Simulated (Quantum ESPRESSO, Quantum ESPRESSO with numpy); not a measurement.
# Strain and the band edges of NaMgI3 (invented, perovskite type), part 2 of 2

Aim: how do the band edges of NaMgI3 (invented, perovskite type) move and split under small strains? The cell was relaxed beforehand at this level; its volume lies 1.3 % under that of the starting entry.

Quantum ESPRESSO 7.5; DFT PBE, scalar-relativistic, plane waves, GBRV ultrasoft pseudopotentials.

So far. Step 6 (Ground state of the strained cell: uniform, -1 %): The run ends at a pressure of 0.62 GPa. Step 8 (Ground state of the strained cell: along z, +1 %): The run ends at a pressure of -0.18 GPa.

### Step 10. Ground state of the strained cell: along z, -1 %

The same strain reversed: the difference of the two runs gives the linear term.

The cell differs from the one that the last finished run ended in (c 5.873 → 5.757 Å).

Input file scf.in:

```
&control
   calculation = 'scf'
   prefix = 'x'
   outdir = './tmp'
   pseudo_dir = './pseudo'
   tprnfor = .true.
   tstress = .true.
/
&system
   ibrav = 0
   nat = 5
   ntyp = 3
   ecutwfc = 45.0
   ecutrho = 270.0
   occupations = 'fixed'
   nbnd = 22
/
&electrons
   conv_thr = 1.0d-10
   mixing_beta = 0.7
   electron_maxstep = 100
/
ATOMIC_SPECIES
 Na     22.9898  Na.upf
 Mg     24.3050  Mg.upf
 I     126.9045  I.upf
CELL_PARAMETERS angstrom
     5.815176115    0.000000000    0.000000000
     0.000000000    5.815176115    0.000000000
     0.000000000    0.000000000    5.757024354
ATOMIC_POSITIONS crystal
 Na     0.000000000   0.000000000   0.000000000
 Mg     0.500000000   0.500000000   0.500000000
 I      0.500000000   0.500000000   0.000000000
 I      0.500000000   0.000000000   0.500000000
 I      0.000000000   0.500000000   0.500000000
K_POINTS automatic
 4 4 4 0 0 0
```

Started as:

```
OMP_NUM_THREADS=1 mpirun -n 4 pw.x -nk 4 -in scf.in > scf.out
```

What it wrote:

```text
[banner, memory and clock lines left out]
Program PWSCF v.7.5

     Message from routine setup:
     using ibrav=0 with symmetry is DISCOURAGED, use correct ibrav instead

     G-vector sticks info

     bravais-lattice index     =            0
     lattice parameter (alat)  =      10.9891  a.u.
     unit-cell volume          =    1313.7732 (a.u.)^3
     number of atoms/cell      =            5
     number of atomic types    =            3
     number of electrons       =        40.00
[...]
atom    5 type  3   force =     0.00000000    0.00000000    0.00000000

     Total force =     0.000000     Total SCF correction =     0.000000

     Computing stress (Cartesian axis) and pressure

          total   stress  (Ry/bohr**3)                   (kbar)     P=        2.02
[...]
0.00000000   0.00000858   0.00000000            0.00        1.26        0.00
   0.00000000   0.00000000   0.00002395            0.00        0.00        3.52

     XML data file, charge density, pseudopotentials, collected wavefunctions
[key lines of the parts left out:]
!    total energy              =    -417.96967945 Ry
convergence has been achieved in  10 iterations
```

Run time: 25 s. Hardware: 4 MPI ranks of Intel Xeon Platinum 8488C (Sapphire Rapids), shared host; peak memory 0.2 GiB.

The run ends at a pressure of 0.20 GPa.

### Step 11. Strained cell: along z, -1 %

Input file bands.in:

```
&control
  verbosity = 'high'
   calculation = 'bands'
   prefix = 'x'
   outdir = './tmp'
   pseudo_dir = './pseudo'
/
&system
  nbnd = 29
   ibrav = 0
   nat = 5
   ntyp = 3
   ecutwfc = 45.0
   ecutrho = 270.0
   occupations = 'fixed'
/
&electrons
  diago_full_acc = .true.
  diago_thr_init = 1.0d-9
   conv_thr = 1.0d-10
   mixing_beta = 0.7
   electron_maxstep = 100
/
ATOMIC_SPECIES
 Na     22.9898  Na.upf
 Mg     24.3050  Mg.upf
 I     126.9045  I.upf
CELL_PARAMETERS angstrom
     5.815176115    0.000000000    0.000000000
     0.000000000    5.815176115    0.000000000
     0.000000000    0.000000000    5.757024354
ATOMIC_POSITIONS crystal
 Na     0.000000000   0.000000000   0.000000000
 Mg     0.500000000   0.500000000   0.500000000
 I      0.500000000   0.500000000   0.000000000
 I      0.500000000   0.000000000   0.500000000
 I      0.000000000   0.500000000   0.500000000
K_POINTS crystal
 2
   0.000000000  0.000000000  0.000000000 1
   0.500000000  0.500000000  0.500000000 1
```

Started as:

```
OMP_NUM_THREADS=1 mpirun -n 4 pw.x -nk 4 -in bands.in > bands.out
```

What it wrote:

```text
[banner, memory and clock lines left out]
Program PWSCF v.7.5

     Atomic positions and unit cell read from directory:
     ./tmp/x.save/

     Message from routine setup:
     using ibrav=0 with symmetry is DISCOURAGED, use correct ibrav instead

     Message from routine divide_et_impera:
     suboptimal parallelization: some nodes have no k-points

     G-vector sticks info

     bravais-lattice index     =            0
     lattice parameter (alat)  =      10.9891  a.u.
     unit-cell volume          =    1313.7732 (a.u.)^3
     number of atoms/cell      =            5
[...]
-73.6835 -50.3440 -40.4456 -40.4456 -40.4449 -22.2426 -22.2426 -22.2422
    -9.7406  -8.9010  -8.8950  -0.8920  -0.8761  -0.8761   1.4180   1.4180
     1.4252   1.7216   1.7367   1.7367   3.4662   4.6901   7.6278   7.6544
     7.6544   7.8800   7.8944   9.9837   9.9837

          k = 0.5000 0.5000 0.5051 (  6752 PWs)   bands (ev):

   -73.6835 -50.3440 -40.4456 -40.4456 -40.4448 -22.2426 -22.2426 -22.2423
    -9.1807  -9.1486  -9.1486  -2.6153  -0.1850  -0.1850  -0.1565   1.2519
     1.2557   2.2558   2.2844   2.2844   4.8739   6.6785   6.6785   6.7785
     9.6238   9.6562   9.6618   9.6618   9.9746

     XML data file, pseudopotentials, collected wavefunctions
```

Run time: 6 s. Hardware: 4 MPI ranks; peak memory 0.15 GiB.

From the highest filled level of the list; bands 1 to 20 are filled. Levels at the listed points:

```
 k1   k2   k3  band 18 (eV)  band 19 (eV)  band 20 (eV)  band 21 (eV)  band 22 (eV)  band 23 (eV)
  0    0    0       -0.5628       -0.5477       -0.5477         1.182         2.406         5.343
0.5  0.5  0.5       -0.0286             0             0          2.59         4.394         4.394
```

### Step 12. Ground state of the strained cell: shear along [111], +1 %

A shear along [111] gives the trigonal potential and C44.

The cell differs from the one that the last finished run ended in (c 5.757 → 5.816 Å, α 90.0 → 88.8°, β 90.0 → 88.8°, γ 90.0 → 88.8°).

scf.in: that of step 10 with these lines changed.

```diff
@@ -27,5 +27,5 @@
 CELL_PARAMETERS angstrom
-     5.815176115    0.000000000    0.000000000
-     0.000000000    5.815176115    0.000000000
-     0.000000000    0.000000000    5.757024354
+     5.815176115    0.058151761    0.058151761
+     0.058151761    5.815176115    0.058151761
+     0.058151761    0.058151761    5.815176115
 ATOMIC_POSITIONS crystal
```

Started as:

```
OMP_NUM_THREADS=1 mpirun -n 4 pw.x -nk 4 -in scf.in > scf.out
```

What it wrote:

```text
[banner, memory and clock lines left out]
Program PWSCF v.7.5

     Message from routine setup:
     using ibrav=0 with symmetry is DISCOURAGED, use correct ibrav instead

     G-vector sticks info

     bravais-lattice index     =            0
     lattice parameter (alat)  =      10.9902  a.u.
     unit-cell volume          =    1326.6482 (a.u.)^3
     number of atoms/cell      =            5
     number of atomic types    =            3
     number of electrons       =        40.00
[...]
atom    5 type  3   force =    -0.00000000   -0.00000000    0.00000000

     Total force =     0.000000     Total SCF correction =     0.000000

     Computing stress (Cartesian axis) and pressure

          total   stress  (Ry/bohr**3)                   (kbar)     P=        0.11
[...]
-0.00001168   0.00000077  -0.00001168           -1.72        0.11       -1.72
  -0.00001168  -0.00001168   0.00000077           -1.72       -1.72        0.11

     XML data file, charge density, pseudopotentials, collected wavefunctions
[key lines of the parts left out:]
!    total energy              =    -417.96937993 Ry
convergence has been achieved in   9 iterations
```

It took 22 s on 4 MPI ranks; peak memory 0.19 GiB; 87 s of CPU time.

The run ends at a pressure of 0.01 GPa.

### Step 13. Strained cell: shear along [111], +1 %

bands.in: that of step 11 with these lines changed.

```diff
@@ -28,5 +28,5 @@
 CELL_PARAMETERS angstrom
-     5.815176115    0.000000000    0.000000000
-     0.000000000    5.815176115    0.000000000
-     0.000000000    0.000000000    5.757024354
+     5.815176115    0.058151761    0.058151761
+     0.058151761    5.815176115    0.058151761
+     0.058151761    0.058151761    5.815176115
 ATOMIC_POSITIONS crystal
```

Started as:

```
OMP_NUM_THREADS=1 mpirun -n 4 pw.x -nk 4 -in bands.in > bands.out
```

What it wrote:

```text
[banner, memory and clock lines left out]
Program PWSCF v.7.5

     Atomic positions and unit cell read from directory:
     ./tmp/x.save/

     Message from routine setup:
     using ibrav=0 with symmetry is DISCOURAGED, use correct ibrav instead

     Message from routine divide_et_impera:
     suboptimal parallelization: some nodes have no k-points

     G-vector sticks info

     bravais-lattice index     =            0
     lattice parameter (alat)  =      10.9902  a.u.
     unit-cell volume          =    1326.6482 (a.u.)^3
     number of atoms/cell      =            5
[...]
-73.7861 -50.4326 -40.5485 -40.5485 -40.5454 -22.3322 -22.3303 -22.3303
    -9.7846  -8.9629  -8.9629  -0.9779  -0.8939  -0.8939   1.3011   1.3011
     1.4274   1.5744   1.7137   1.7137   3.3686   4.6019   7.5559   7.5559
     7.5960   7.8503   7.8503   9.7836   9.9481

          k = 0.4902 0.4902 0.4902 (  6806 PWs)   bands (ev):

   -73.7861 -50.4326 -40.5485 -40.5485 -40.5453 -22.3322 -22.3304 -22.3304
    -9.2577  -9.1977  -9.1977  -2.6456  -0.2397  -0.2070  -0.2070   1.1770
     1.1770   2.1849   2.2040   2.2040   4.8086   6.5792   6.5792   6.6961
     9.3731   9.5273   9.6083   9.6083   9.7836

     XML data file, pseudopotentials, collected wavefunctions
```

It took 5.1 s on 4 MPI ranks; peak memory 0.15 GiB; 19 s of CPU time.

From the highest filled level of the list; bands 1 to 20 are filled. Levels at the listed points:

```
 k1   k2   k3  band 18 (eV)  band 19 (eV)  band 20 (eV)  band 21 (eV)  band 22 (eV)  band 23 (eV)
  0    0    0       -0.6296       -0.4903       -0.4903         1.165         2.398         5.352
0.5  0.5  0.5       -0.0191             0             0         2.605         4.375         4.375
```

### Step 14. Ground state of the strained cell: shear along [111], -1 %

The opposite sign, so that central differences cancel the even orders.

The cell differs from the one that the last finished run ended in (α 88.8 → 91.1°, β 88.8 → 91.1°, γ 88.8 → 91.1°).

scf.in: that of step 12 with these lines changed.

```diff
@@ -27,5 +27,5 @@
 CELL_PARAMETERS angstrom
-     5.815176115    0.058151761    0.058151761
-     0.058151761    5.815176115    0.058151761
-     0.058151761    0.058151761    5.815176115
+     5.815176115   -0.058151761   -0.058151761
+    -0.058151761    5.815176115   -0.058151761
+    -0.058151761   -0.058151761    5.815176115
 ATOMIC_POSITIONS crystal
```

Started as:

```
OMP_NUM_THREADS=1 mpirun -n 4 pw.x -nk 4 -in scf.in > scf.out
```

What it wrote:

```text
[banner, memory and clock lines left out]
Program PWSCF v.7.5

     Message from routine setup:
     using ibrav=0 with symmetry is DISCOURAGED, use correct ibrav instead

     G-vector sticks info

     bravais-lattice index     =            0
     lattice parameter (alat)  =      10.9902  a.u.
     unit-cell volume          =    1326.6429 (a.u.)^3
     number of atoms/cell      =            5
     number of atomic types    =            3
     number of electrons       =        40.00
[...]
atom    5 type  3   force =     0.00000000    0.00000000    0.00000000

     Total force =     0.000000     Total SCF correction =     0.000000

     Computing stress (Cartesian axis) and pressure

          total   stress  (Ry/bohr**3)                   (kbar)     P=        0.12
[...]
0.00001136   0.00000079   0.00001136            1.67        0.12        1.67
   0.00001136   0.00001136   0.00000079            1.67        1.67        0.12

     XML data file, charge density, pseudopotentials, collected wavefunctions
[key lines of the parts left out:]
!    total energy              =    -417.96938306 Ry
convergence has been achieved in   9 iterations
```

Wall time 24 s (4 MPI ranks); peak memory 0.2 GiB.

The run ends at a pressure of 0.01 GPa.

### Step 15. Strained cell: shear along [111], -1 %

bands.in: that of step 13 with these lines changed.

```diff
@@ -28,5 +28,5 @@
 CELL_PARAMETERS angstrom
-     5.815176115    0.058151761    0.058151761
-     0.058151761    5.815176115    0.058151761
-     0.058151761    0.058151761    5.815176115
+     5.815176115   -0.058151761   -0.058151761
+    -0.058151761    5.815176115   -0.058151761
+    -0.058151761   -0.058151761    5.815176115
 ATOMIC_POSITIONS crystal
```

Started as:

```
OMP_NUM_THREADS=1 mpirun -n 4 pw.x -nk 4 -in bands.in > bands.out
```

What it wrote:

```text
[banner, memory and clock lines left out]
Program PWSCF v.7.5

     Atomic positions and unit cell read from directory:
     ./tmp/x.save/

     Message from routine setup:
     using ibrav=0 with symmetry is DISCOURAGED, use correct ibrav instead

     Message from routine divide_et_impera:
     suboptimal parallelization: some nodes have no k-points

     G-vector sticks info

     bravais-lattice index     =            0
     lattice parameter (alat)  =      10.9902  a.u.
     unit-cell volume          =    1326.6429 (a.u.)^3
     number of atoms/cell      =            5
[...]
-73.7860 -50.4326 -40.5496 -40.5464 -40.5464 -22.3315 -22.3315 -22.3299
    -9.7846  -8.9629  -8.9629  -0.9491  -0.9491  -0.8674   1.2782   1.3660
     1.3660   1.6424   1.6424   1.7363   3.3686   4.6018   7.5578   7.5578
     7.5872   7.8533   7.8533   9.8431   9.8431

          k = 0.5103 0.5103 0.5103 (  6740 PWs)   bands (ev):

   -73.7860 -50.4326 -40.5496 -40.5463 -40.5463 -22.3315 -22.3315 -22.3300
    -9.2375  -9.2375  -9.1780  -2.6456  -0.2300  -0.2300  -0.1933   1.1768
     1.1768   2.1938   2.1938   2.2054   4.8085   6.5395   6.6577   6.6577
     9.4287   9.5019   9.5019   9.6839   9.8561

     XML data file, pseudopotentials, collected wavefunctions
```

The job ended after 4.9 s (4 MPI ranks; peak memory 0.15 GiB; 18 s of CPU time).

From the highest filled level of the list; bands 1 to 20 are filled. Levels at the listed points:

```
 k1   k2   k3  band 18 (eV)  band 19 (eV)  band 20 (eV)  band 21 (eV)  band 22 (eV)  band 23 (eV)
  0    0    0        -0.563        -0.563       -0.4691         1.163         2.396         5.352
0.5  0.5  0.5       -0.0117       -0.0117             0         2.603         4.334         4.452
```

### Step 16. Deformation potentials

Levels of different cells share no zero. Differences between bands need none; single edges are taken against the potential at the nuclei and a deep semicore band.

This step: DFT PBE, scalar-relativistic, plane waves, GBRV ultrasoft pseudopotentials (Quantum ESPRESSO with numpy post-processing).

Numbers from this step:

```
bulk modulus                            : 19.3 GPa
conduction volume potential             : 0.536 eV, from the deepest semicore band
valence volume potential                : 1.695 eV, from the deepest semicore band
C11                                     : 33.4 GPa
C12                                     : 12.2 GPa
C44                                     : 8.5 GPa
effective acoustic potentials           : 0.54 eV, electrons, as the scattering model takes them: the volume part, with a shear part where a uniaxial potential or b and d were obtained; below cubic symmetry the r.m.s. over the strain directions that were run, each counted once
volume deformation potential of the gap : -1.159 eV, dE_gap/dlnV
pressure coefficient of the gap         : 60 meV/GPa
```

Central differences at +-0.01; hydro per unit volume strain; trig: xy = yz = xz; mean over a degenerate set; potential at the nuclei: smooth potential under a Gaussian of 0.2 Å, mean over atoms; neither reference gives absolute potentials. Deformation, by row:

```
strain        band  point  kx (Å⁻¹)  ky (Å⁻¹)  kz (Å⁻¹)  dE/d(strain), from the electrostatic potential at the nuclei (eV)  the same from the deepest semicore band (eV)  lowest branch less the mean (eV)  highest branch less the mean (eV)
 hydro  conduction      Γ         0         0         0                                                             -1.445                                         0.536                                 -                                  -
 hydro     valence      R     -0.54     -0.54     -0.54                                                             -0.286                                         1.695                                 0                                  0
    zz  conduction      Γ         0         0         0                                                             -1.455                                         0.526                                 -                                  -
    zz     valence      R     -0.54     -0.54     -0.54                                                             -0.284                                         1.698                            -0.952                              1.904
  trig  conduction      Γ         0         0         0                                                             -0.001                                        -0.001                                 -                                  -
  trig     valence      R     -0.54     -0.54     -0.54                                                                  0                                             0                            -1.026                              0.513
```

One per cent more volume, by uniform scaling, moves the gap of 1.18 eV by -12 meV.

### Step 17. What came out

```
bulk modulus                            : 19.3 GPa
conduction volume potential             : 0.536 eV, from the deepest semicore band
valence volume potential                : 1.695 eV, from the deepest semicore band
C11                                     : 33.4 GPa
C12                                     : 12.2 GPa
C44                                     : 8.5 GPa
effective acoustic potentials           : 0.54 eV, electrons, as the scattering model takes them: the volume part, with a shear part where a uniaxial potential or b and d were obtained; below cubic symmetry the r.m.s. over the strain directions that were run, each counted once
volume deformation potential of the gap : -1.159 eV, dE_gap/dlnV
pressure coefficient of the gap         : 60 meV/GPa
```

What this shows: The gap changes by -1.16 eV per unit of uniform volume strain, and by 60 meV per GPa of hydrostatic pressure. Uniform shrinking of the cell opens the gap. Differences between bands need no reference. Shifts of a single edge depend on the reference, and neither one used here is absolute. Spin–orbit coupling is left out, which can shift and split bands of the heavier elements. The structure was built on a prototype and is not known to exist; its stability against other structures was not tested. A zone-centre mode is imaginary: this structure is unstable and would distort.

[Launcher and loader lines and one remark on files are left out of these logs.]

[Logs are printed without paths, hosts, clocks, repeated set-up lines and the standing remarks that a program may print on its own settings, such as how far it seeks lower states.]

[Hosts, paths, dates, database ids (printed as entryN), source tags and the programs' standing remarks are cut or masked in the printed files.]
